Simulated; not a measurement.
# Simulated STM of Ir(110) with every third atom of each close-packed row removed, part 2 of 4

Aim: Tersoff-Hamann images and vacuum spectra of Ir(110) with every third atom of each close-packed row removed.

Plane-wave DFT, PBE, built-in PAW (the session's first sound run).

So far, work function, upper face (eV): step 2 (relaxation) 4.85.

### Step 3. Band densities for the images

This step: plane-wave DFT, PBE, built-in PAW; Tersoff-Hamann images.

In the Tersoff-Hamann model the current follows the density of the states between the Fermi level and the bias, at the tip's place. That density is a faint tail, so the mesh is dense, empty bands are added and converged tightly, and narrow windows give the spectrum.

File input.yaml:

```yaml
crystal:
  lattice:
    - [3.84, 0.0, 0.0]
    - [0.0, 8.1458701193, 0.0]
    - [0.0, 0.0, 22.4305800795]
  atoms:
    - { symbol: Ir, position: [0.0, 1.7e-09, 0.3789469541] }
    - { symbol: Ir, position: [0.0, 0.3333333317, 0.3789469541] }
    - { symbol: Ir, position: [0.0, 0.6666666667, 0.3789469541] }
    - { symbol: Ir, position: [0.5, 0.1666666667, 0.4394734771] }
    - { symbol: Ir, position: [0.5, 0.5000000017, 0.4394734771] }
    - { symbol: Ir, position: [0.5, 0.8333333317, 0.4394734771] }
    - { symbol: Ir, position: [0.0, -0.002733925, 0.4977590026] }
    - { symbol: Ir, position: [0.0, 0.3360672583, 0.4977590026] }
    - { symbol: Ir, position: [0.0, 0.6666666667, 0.5002814154] }
    - { symbol: Ir, position: [0.5, 0.1666666667, 0.5660596776] }
    - { symbol: Ir, position: [0.5, 0.5008002223, 0.5609302546] }
    - { symbol: Ir, position: [0.5, 0.832533111, 0.5609302546] }
    - { symbol: Ir, position: [0.0, 0.0021788833, 0.6142400366] }
    - { symbol: Ir, position: [0.0, 0.33115445, 0.6142400366] }
kpoints:
  mp_grid: { grid: [16, 8, 1] }
hamiltonian:
  xc: pbe
scf:
  occupations: { method: fermi_dirac, width: 0.05 }
  convergence: { dr2_threshold: 1.0e-09 }
  n_extra_bands: 28
efield:
  axis: 3
  dipole_correction: true
  ramp_position: 0.97
  ramp_width: 0.06
output:
  band_densities:
    - { e_range: [-0.05, 0] }
    - { e_range: [-0.4, 0] }
    - { e_range: [-1.2, 0] }
    - { e_range: [0, 0.05] }
    - { e_range: [0, 0.4] }
    - { e_range: [0, 1.2] }
    - { e_range: [-2.0, -1.8] }
    - { e_range: [-1.8, -1.6] }
    - { e_range: [-1.6, -1.4] }
    - { e_range: [-1.4, -1.2] }
    - { e_range: [-1.2, -1.0] }
    - { e_range: [-1.0, -0.8] }
    - { e_range: [-0.8, -0.6] }
    - { e_range: [-0.6, -0.4] }
    - { e_range: [-0.4, -0.2] }
    - { e_range: [-0.2, 0.0] }
    - { e_range: [0.0, 0.2] }
    - { e_range: [0.2, 0.4] }
    - { e_range: [0.4, 0.6] }
    - { e_range: [0.6, 0.8] }
    - { e_range: [0.8, 1.0] }
    - { e_range: [1.0, 1.2] }
    - { e_range: [1.2, 1.4] }
    - { e_range: [1.4, 1.6] }
    - { e_range: [1.6, 1.8] }
    - { e_range: [1.8, 2.0] }
  band_residual_tolerance: 0.0001
  dos: { projected: true, e_range: [-5, 4] }
  write_potential: true
  write_density: true
  volumetric_format: npy
```

Command:

```bash
$ dft run input.yaml --threads 8 --pin off --max-ram 12288MiB --backend cpu --events-out ev --progress --plain --runs-dir out
```

Numbers of over 12 decimals in the logs are rounded to 6 here.

The log of the run:

```text
[...]
Crystal: 14 atoms, lattice volume = 701.632 Å³
Basis set: ecut = 420 eV, 13745 PW (Γ)
Bands: 147, of which v1, the nominal top of the filled ones, is band 119 counted from 1 (118 counted from 0)
Symmetry: 4 space group operations
[...]
k-points: 45 of 128
[...]
SCF iter   1: F=—  HF=-167082.028852 eV  |F-HF|=—  |Δ(HF+E_count)|=         —  Δρ=9.08e-3  dr2=3.94e0  ethr=1.77e-3  p=-0.025 e·Å  D=-6.50e-3 V/Å  ΔV_dip=0.15 eV  dr2_dipole=1.19e0  V_vac-E_F(+/−)=4.87/4.72 eV  ⟨swp⟩=7.8  Hψ=28189  notcnv=0  defer=227
[...]
SCF iter  11: F=-167081.963273 eV  HF=-167081.963273 eV  |F-HF|=1.86e-9  |Δ(HF+E_count)|=   9.58e-9  Δρ=2.32e-7  dr2=7.57e-10  ethr=1.00e-12  p=0.001 e·Å  D=1.98e-4 V/Å  ΔV_dip=-0.00 eV  dr2_dipole=4.55e-11  V_vac-E_F(+/−)=4.84/4.85 eV  ⟨swp⟩=20.0  Hψ=25109  notcnv=0
SCF 1 converged in 11 iterations: F = -167081.963273 eV  dr2 = 7.57e-10
[...]
NSCF: frozen V_eff on 30 k-points
efield: sawtooth ramp at fractional position 0.9700 (kept from the solve that this one continues, or follows in the run), width 0.0600; the density the first Hamiltonian is built on has a dipole p = 0.001 e·Å; the dipole correction subtracts the counter field D = 1.98e-4 V/Å, which shifts the + side's vacuum level by -0.00 eV against the − side's; the planar-averaged density in the ramp window peaks in size at 1.5e-6 e/Å³
[...]
SCF converged after 11 iterations
Free energy (F): -167081.963273 eV
[...]
Internal energy: -167081.786972 eV  (E = F + TS)
E sigma→0 (E₀):  -167081.875123 eV
Entropy (-TS):   -0.176301 eV (-12.593 meV/atom)
Fermi energy:    3.744217 eV
Dipole field:    D = 0.000203 V/Å  (p = 0.000786 e·Å, saw-weighted, corrected)
Work function:   Φ+ = 4.8448 eV   Φ− = 4.8493 eV
[...]
--- Band table (eV; the first three rows and the last of 45) ---
  k-point 0: bands = [... 115 lower, 3.5673, 3.6619, 3.6901, 3.8487, 3.8718, 4.0193, 4.0671, 4.1009, ... 24 higher]
  k-point 1: bands = [... 115 lower, 3.5174, 3.6853, 3.7780, 3.7896, 3.8548, 3.8565, 4.0151, 4.1057, ... 24 higher]
  k-point 2: bands = [... 115 lower, 3.5374, 3.5743, 3.7783, 3.7989, 3.8799, 3.8956, 4.0138, 4.1753, ... 24 higher]
  k-point 44: bands = [... 115 lower, 3.2528, 3.2547, 3.5593, 3.6756, 3.7635, 3.9127, 3.9248, 4.0212, ... 24 higher]
--- Band densities, each state counted as filled ---
  window                                       electrons  max residual (eV)  cut levels
  e_range: [-0.05, 0]                           0.906250             3.6e-6           0
  e_range: [-0.4, 0]                            8.109375             3.6e-6           0
  e_range: [-1.2, 0]                           23.656250             3.6e-6           0
  e_range: [0, 0.05]                            1.234375             5.4e-6           0
  e_range: [0, 0.4]                             9.109375             3.3e-5           0
  e_range: [0, 1.2]                            23.750000             3.4e-5           0
  e_range: [-2, -1.8]                           3.625000             1.8e-6           0
  e_range: [-1.8, -1.6]                         3.203125             1.4e-6           0
  e_range: [-1.6, -1.4]                         2.953125             1.5e-6           0
  e_range: [-1.4, -1.2]                         3.734375             1.6e-6           0
  e_range: [-1.2, -1]                           4.328125             1.5e-6           0
  e_range: [-1, -0.8]                           3.796875             1.5e-6           0
  e_range: [-0.8, -0.6]                         4.062500             1.3e-6           0
  e_range: [-0.6, -0.4]                         3.359375             1.4e-6           0
  e_range: [-0.4, -0.2]                         4.234375             2.1e-6           0
  e_range: [-0.2, 0]                            3.875000             3.6e-6           0
  e_range: [0, 0.2]                             5.250000             3.3e-5           0
  e_range: [0.2, 0.4]                           3.859375             3.3e-5           0
  e_range: [0.4, 0.6]                           4.296875             3.4e-5           0
  e_range: [0.6, 0.8]                           3.328125             3.4e-5           0
  e_range: [0.8, 1]                             3.750000             3.4e-5           0
  e_range: [1, 1.2]                             3.265625             2.9e-5           0
  e_range: [1.2, 1.4]                           1.359375             3.2e-5           0
  e_range: [1.4, 1.6]                           1.640625             3.3e-5           0
  e_range: [1.6, 1.8]                           0.578125             3.2e-5           0
  e_range: [1.8, 2]                             1.015625             1.7e-5           0
```

Elapsed: 4.4 min, on 8 threads of Arm Neoverse V1, shared host; peak memory 6.7 GiB; 33 min of CPU time.

Reading the cycles: dr2 is the Hartree energy of the density residual (eV), the measure of convergence; HF is the Harris–Foulkes estimate of the energy, which meets the free energy F at convergence.

This step gave:

```
energy at zero smearing   : -167081.8751 eV
work function, upper face : 4.845 eV
dipole along the normal   : 7.86e-4 e·Å
decay constant at -0.05 V : 1.151 Å⁻¹
decay constant at -0.4 V  : 1.231 Å⁻¹
decay constant at -1.2 V  : 1.268 Å⁻¹
decay constant at +0.05 V : 1.211 Å⁻¹
decay constant at +0.4 V  : 1.130 Å⁻¹
decay constant at +1.2 V  : 1.124 Å⁻¹
```

Tip height over the top atom over a1 and a2. Constant current at the density 8.810e-06 e/Å^3, sample bias +0.05 V.

Ten even steps from '0' (2.37 Å) to '9' (3.30 Å), each cell a mean:
```
888888877777666677777888888
777777776666666666667777777
666666655555555555555666666
444444444433333333444444444
333332222222222222222223333
111111111110000001111111111
000000000000000000000000000
000000000000000000000000000
111111111111000011111111111
333333322222222222222333333
444444444443333334444444444
666666665555555555556666666
777777776666666666667777777
888888877777666677777888888
999988888877777777888888999
999999888877777777888899999
999999988877766777888999999
999999988777666677788999999
999999988777666677788999999
999999988877766777888999999
999999888877777777888899999
999988888877777777888888999
```
Columns: a1 from 0 to 0.963; rows upwards: a2 from 0 to 0.967.

Tip height over the top atom over a1 and a2. Constant current at the density 2.070e-04 e/Å^3, sample bias +0.4 V.

Ten even steps from '0' (1.95 Å) to '9' (3.33 Å), each cell a mean:
```
999998888777777777788889999
888888877776666667777888888
777777766665555556666777777
666665555444444444455556666
444444433332222223333444444
222222211111100111111222222
000000000000000000000000000
110000000000000000000000001
222222221111111111112222222
444444433332222223333444444
666665555444444444455556666
777777776666555566667777777
888888877776666667777888888
999998888877777777888889999
999999988887777778888999999
999999998887777778889999999
999999988887777778888999999
999999988887777778888999999
999999988887777778888999999
999999988887777778888999999
999999998887777778889999999
999999988887777778888999999
```
Columns: a1 from 0 to 0.963; rows upwards: a2 from 0 to 0.967.

Tip height over the top atom over a1 and a2. Constant current at the density 6.120e-04 e/Å^3, sample bias +1.2 V.

Ten even steps from '_' (1.90 Å) to '@' (3.32 Å), each cell a mean:
```
@@@@@@@@@@@@@@%%%%%%################%%%%%%@@@@@@@@@@@@
@@@@@@@@%%%%%%%%########********########%%%%%%%%@@@@@@
%%%%%%%%%%########******++++++++******########%%%%%%%%
######********++++++================++++++********####
++++++++++========------::::::::------========++++++++
--------::::::::::....................::::::::::------
............________________________________..........
............________________________________..........
----------::::::::....................::::::::--------
++++++++++========------::::::::------========++++++++
######**********++++++============++++++**********####
%%%%%%%%%%%%######********++++********######%%%%%%%%%%
@@@@@@@@%%%%%%%%########********########%%%%%%%%@@@@@@
@@@@@@@@@@@@@@%%%%%%################%%%%%%@@@@@@@@@@@@
@@@@@@@@@@@@@@%%%%%%%%############%%%%%%%%@@@@@@@@@@@@
@@@@@@@@@@@@@@%%%%%%%%############%%%%%%%%@@@@@@@@@@@@
@@@@@@@@@@@@%%%%%%%%################%%%%%%%%@@@@@@@@@@
@@@@@@@@@@%%%%%%%%########****########%%%%%%%%@@@@@@@@
@@@@@@@@@@%%%%%%%%########****########%%%%%%%%@@@@@@@@
@@@@@@@@@@@@%%%%%%%%################%%%%%%%%@@@@@@@@@@
@@@@@@@@@@@@@@%%%%%%%%############%%%%%%%%@@@@@@@@@@@@
@@@@@@@@@@@@@@%%%%%%%%############%%%%%%%%@@@@@@@@@@@@
```
Columns: a1 from 0 to 0.963; rows upwards: a2 from 0 to 0.967.

Tip height over the top atom over a1 and a2. Constant current at the density 1.987e-07 e/Å^3, sample bias -0.05 V.

Ten even steps from '0' (4.18 Å) to '9' (5.26 Å), each cell a mean:
```
888888888888888888888888888
777777777777777777777777777
666666666666666666666666666
555555555544444444555555555
333333333333333333333333333
111111111111111111111111111
000000000000000000000000000
000000000000000000000000000
111111111111111111111111111
333333333333333333333333333
555555555555555555555555555
666666666666666666666666666
777777777777777777777777777
888888888888888888888888888
999999999988888888999999999
999999999999999999999999999
999999999999999999999999999
999999999999999999999999999
999999999999999999999999999
999999999999999999999999999
999999999999999999999999999
999999999888888888899999999
```
Columns: a1 from 0 to 0.963; rows upwards: a2 from 0 to 0.967.

Density over a1 and a2. Constant height 5 Å over the top atom, sample bias +0.4 V.

Values in units of 1e-6 e/Å³, 12 rows by 16 columns, each cell a mean:
```
2.8 2.7 2.7 2.6 2.5 2.4 2.3 2.3 2.2 2.3 2.3 2.4 2.5 2.6 2.7 2.7
2.0 2.0 2.0 1.9 1.8 1.8 1.7 1.7 1.7 1.7 1.7 1.8 1.9 1.9 2.0 2.0
1.4 1.4 1.3 1.3 1.3 1.2 1.2 1.2 1.2 1.2 1.2 1.2 1.3 1.3 1.3 1.4
1.1 1.1 1.0 1.0 1.0 1.0 1.0 1.0 1.0 1.0 1.0 1.0 1.0 1.0 1.1 1.1
1.1 1.1 1.1 1.1 1.1 1.1 1.0 1.0 1.0 1.0 1.0 1.1 1.1 1.1 1.1 1.1
1.6 1.6 1.5 1.5 1.5 1.4 1.4 1.4 1.4 1.4 1.4 1.4 1.5 1.5 1.6 1.6
2.3 2.3 2.3 2.2 2.1 2.0 2.0 1.9 1.9 1.9 2.0 2.1 2.1 2.2 2.3 2.3
3.0 3.0 2.9 2.8 2.7 2.6 2.5 2.5 2.5 2.5 2.6 2.7 2.8 2.9 3.0 3.0
3.6 3.6 3.5 3.4 3.2 3.1 2.9 2.9 2.9 2.9 3.0 3.1 3.3 3.4 3.5 3.6
3.9 3.8 3.7 3.6 3.4 3.2 3.1 3.0 3.0 3.0 3.2 3.3 3.5 3.6 3.8 3.8
3.8 3.7 3.7 3.5 3.3 3.2 3.1 3.0 3.0 3.0 3.1 3.2 3.4 3.6 3.7 3.8
3.4 3.4 3.3 3.2 3.1 2.9 2.8 2.7 2.7 2.8 2.9 3.0 3.1 3.2 3.4 3.4
```
Columns: a1 from 0 to 0.963; rows upwards: a2 from 0 to 0.967.

Local density of states 4 A over the top atom against energy, zero at the Fermi level; values in e/(Å³ eV):

| energy (eV) | mean over the cell | over Ir (atom 13) |
| --- | --- | --- |
| -1.90 | 4.4e-6 | 6.5e-6 |
| -1.70 | 2.9e-6 | 4.9e-6 |
| -1.50 | 9.2e-6 | 1.5e-5 |
| -1.30 | 8.3e-6 | 1.3e-5 |
| -1.10 | 1.3e-5 | 2.0e-5 |
| -0.90 | 1.3e-5 | 1.9e-5 |
| -0.70 | 1.6e-5 | 2.5e-5 |
| -0.50 | 1.5e-5 | 2.2e-5 |
| -0.30 | 1.7e-5 | 2.7e-5 |
| -0.10 | 2.2e-5 | 3.4e-5 |
| -0.03 | 4.1e-5 | 6.7e-5 |
| 0.03 | 1.5e-5 | 2.3e-5 |
| 0.10 | 3.9e-5 | 6.3e-5 |
| 0.30 | 7.2e-5 | 1.2e-4 |
| 0.50 | 1.0e-4 | 1.9e-4 |
| 0.70 | 5.0e-5 | 9.7e-5 |
| 0.90 | 3.8e-5 | 6.0e-5 |
| 1.10 | 3.0e-5 | 4.6e-5 |
| 1.30 | 1.6e-5 | 2.4e-5 |
| 1.50 | 2.0e-5 | 3.1e-5 |
| 1.70 | 8.3e-6 | 1.2e-5 |
| 1.90 | 3.5e-5 | 5.7e-5 |

States from -1.2 to 0 eV. Table of planar mean of the window's density by height over the top atom:

```
height over the top atom (Å)  planar mean of the window's density (e/Å³)
                        1.50                                      0.0100
                        1.75                                     0.00542
                        2.00                                     0.00290
                        2.25                                     0.00155
                        2.50                                      8.3e-4
                        2.75                                      4.5e-4
                        3.00                                      2.4e-4
                        3.25                                      1.3e-4
                        3.50                                      6.8e-5
                        3.75                                      3.6e-5
                        4.00                                      1.9e-5
                        4.25                                      1.0e-5
                        4.50                                      5.3e-6
                        4.75                                      2.8e-6
                        5.00                                      1.5e-6
                        5.25                                      7.9e-7
                        5.50                                      4.2e-7
                        5.75                                      2.2e-7
                        6.00                                      1.2e-7
                        6.25                                      6.3e-8
                        6.50                                      3.3e-8
                        6.75                                      1.8e-8
                        7.00                                      9.5e-9
```

Projected DOS per atom over height of the atomic layer and energy from the Fermi level. Layers: Ir3 Ir3 Ir3 Ir3 Ir2 from below.

Ten even steps from '_' (0.17 states/eV) to '@' (1.95 states/eV), each cell a mean:
```
__________
__________
__________
__..______
__________
__________
..::::::::
******++++
%%++**++%%
@@**++##@@
%%++--**%%
##++==##@@
@@++++##%%
##----==++
@@--==++##
##==++++%%
##++++%%##
%%####**##
##++++**++
****++++**
++**++++##
==**==++++
```
Columns: height of the atomic layer (Å) from 8.5 to 13.8 (not evenly spaced); rows upwards: energy from the Fermi level (eV) from -4.97 to 3.92.

Band density in the cb plane at fractional x = 0.000, with atoms of Ir within 0.2 Å of it.

Ten steps, logarithmic in the rise over the least value, from '0' (0.00 × 1e-2 Å⁻³) to '9' (4.02 × 1e-2 Å⁻³), each cell a mean:
```
00000000000124677752368765315767764210000000
00000000000123566652256665213546653210000000
00000000000112233421134433101234442100000000
00000000000122222210012221000122221100000000
00000000001234554441134433210011110000000000
00000000001246776873257667531000000000000000
00000000001357998984378789741000000000000000
00000000001357998994379889742000000000000000
00000000001246887873267667531000000000000000
00000000001234555541134444310011110000000000
00000000000123322210022221000122221000000000
00000000000112223321123332101234432100000000
00000000000123566641256664202446653210000000
00000000000124677752368765314767764210000000
00000000000124577753256776425888764210000000
00000000000123677763146677425776654210000000
00000000000013465542124555313554443210000000
00000000000011233321012232101222332210000000
00000000000011233321011222101221232210000000
00000000000012455542124455213554443210000000
00000000000123677763146677425775654210000000
00000000000124577763256776425887764210000000
```
Columns run along c (16.0 Å, from fractional 0.12 to 0.84 of the cell), rows up along b (8.1 Å). Atoms in or near the plane, at fractional coordinates: Ir at (0.38, 0.00), Ir at (0.38, 0.33), Ir at (0.38, 0.67), Ir at (0.50, 0.00), Ir at (0.50, 0.34), Ir at (0.50, 0.67), Ir at (0.61, 0.00), Ir at (0.61, 0.33).

Band density in the cb plane at fractional x = 0.000, with atoms of Ir within 0.2 Å of it.

Ten steps, logarithmic in the rise over the least value, from '0' (0.00 Å⁻³) to '9' (0.26 Å⁻³), each cell a mean:
```
00000000000135788973257786326889864210000000
00000000000124677863257776324679864210000000
00000000000123445541134454212467653100000000
00000000000123333321122332112345432100000000
00000000001234566542134444321223221000000000
00000000001246788863257667531111110000000000
00000000001357899984379889742000000000000000
00000000001357899984379889742000000000000000
00000000001246788873257777531111100000000000
00000000001234566642134554321122221000000000
00000000001123334321122332111344432100000000
00000000000123444531124444212467653100000000
00000000000124667862246676313579864210000000
00000000000135788973257787426889864210000000
00000000000134689863257776326898764210000000
00000000000125798863258777326998764210000000
00000000000124676652146665314787543210000000
00000000000122344431123333212453332110000000
00000000000112344431013333212343332110000000
00000000000124676642135655214786543210000000
00000000000125798863257777326998764210000000
00000000000135789863257776326898864210000000
```
Columns run along c (16.0 Å, from fractional 0.12 to 0.84 of the cell), rows up along b (8.1 Å). Atoms in or near the plane, at fractional coordinates: Ir at (0.38, 0.00), Ir at (0.38, 0.33), Ir at (0.38, 0.67), Ir at (0.50, 0.00), Ir at (0.50, 0.34), Ir at (0.50, 0.67), Ir at (0.61, 0.00), Ir at (0.61, 0.33).

Band density in the cb plane at fractional x = 0.000, with atoms of Ir within 0.2 Å of it.

Values in units of 1e-1 Å⁻³, 12 rows by 16 columns, each cell a mean:
```
0.0 0.0 0.0 0.0 0.4 3.4 3.0 0.5 2.9 1.4 2.3 5.2 1.0 0.0 0.0 0.0
0.0 0.0 0.0 0.0 0.2 0.8 0.5 0.1 0.6 0.4 0.4 1.6 0.4 0.0 0.0 0.0
0.0 0.0 0.0 0.0 0.3 1.3 1.1 0.2 1.0 0.7 0.2 0.2 0.1 0.0 0.0 0.0
0.0 0.0 0.0 0.0 0.5 4.0 4.1 0.8 3.6 2.2 0.1 0.1 0.0 0.0 0.0 0.0
0.0 0.0 0.0 0.0 0.5 3.5 3.4 0.6 3.1 1.9 0.1 0.1 0.0 0.0 0.0 0.0
0.0 0.0 0.0 0.0 0.2 0.7 0.6 0.1 0.5 0.4 0.2 0.4 0.2 0.0 0.0 0.0
0.0 0.0 0.0 0.0 0.3 1.3 1.0 0.2 1.2 0.6 0.7 2.7 0.6 0.0 0.0 0.0
0.0 0.0 0.0 0.0 0.4 3.8 3.7 0.5 3.1 1.3 2.9 5.3 1.0 0.0 0.0 0.0
0.0 0.0 0.0 0.0 0.4 3.0 3.4 0.6 3.1 1.0 3.7 4.5 0.8 0.0 0.0 0.0
0.0 0.0 0.0 0.0 0.2 0.7 0.6 0.2 0.6 0.3 0.7 0.8 0.3 0.0 0.0 0.0
0.0 0.0 0.0 0.0 0.2 1.2 1.1 0.3 1.1 0.4 1.5 1.7 0.4 0.0 0.0 0.0
0.0 0.0 0.0 0.0 0.4 3.5 4.0 0.6 3.2 1.0 3.7 4.9 0.9 0.0 0.0 0.0
```
Columns run along c (16.0 Å, from fractional 0.12 to 0.84 of the cell), rows up along b (8.1 Å). Atoms in or near the plane, at fractional coordinates: Ir at (0.38, 0.00), Ir at (0.38, 0.33), Ir at (0.38, 0.67), Ir at (0.50, 0.00), Ir at (0.50, 0.34), Ir at (0.50, 0.67), Ir at (0.61, 0.00), Ir at (0.61, 0.33).

By hand: a state at energy E under a flat barrier decays with κ = 0.512 √(barrier in eV) Å⁻¹. For the window at +0.05 V the mean barrier is 4.84 − (+0.03) = 4.82 eV, so κ = 1.12 Å⁻¹ for states at the zone centre; the fit gives 1.21 Å⁻¹. It is larger, as for states with momentum along the surface, which decay faster.

Over the biases and setpoints the corrugation runs from 0.52 to 1.6 Å.

(Continued in part 3 of 4.)

[Logs are printed without paths, hosts, clocks, repeated set-up lines and the standing remarks that a program may print on its own settings, such as how far it seeks lower states.]

[Hosts, paths, dates, database ids (printed as entryN), source tags and the programs' standing remarks are cut or masked in the printed files.]
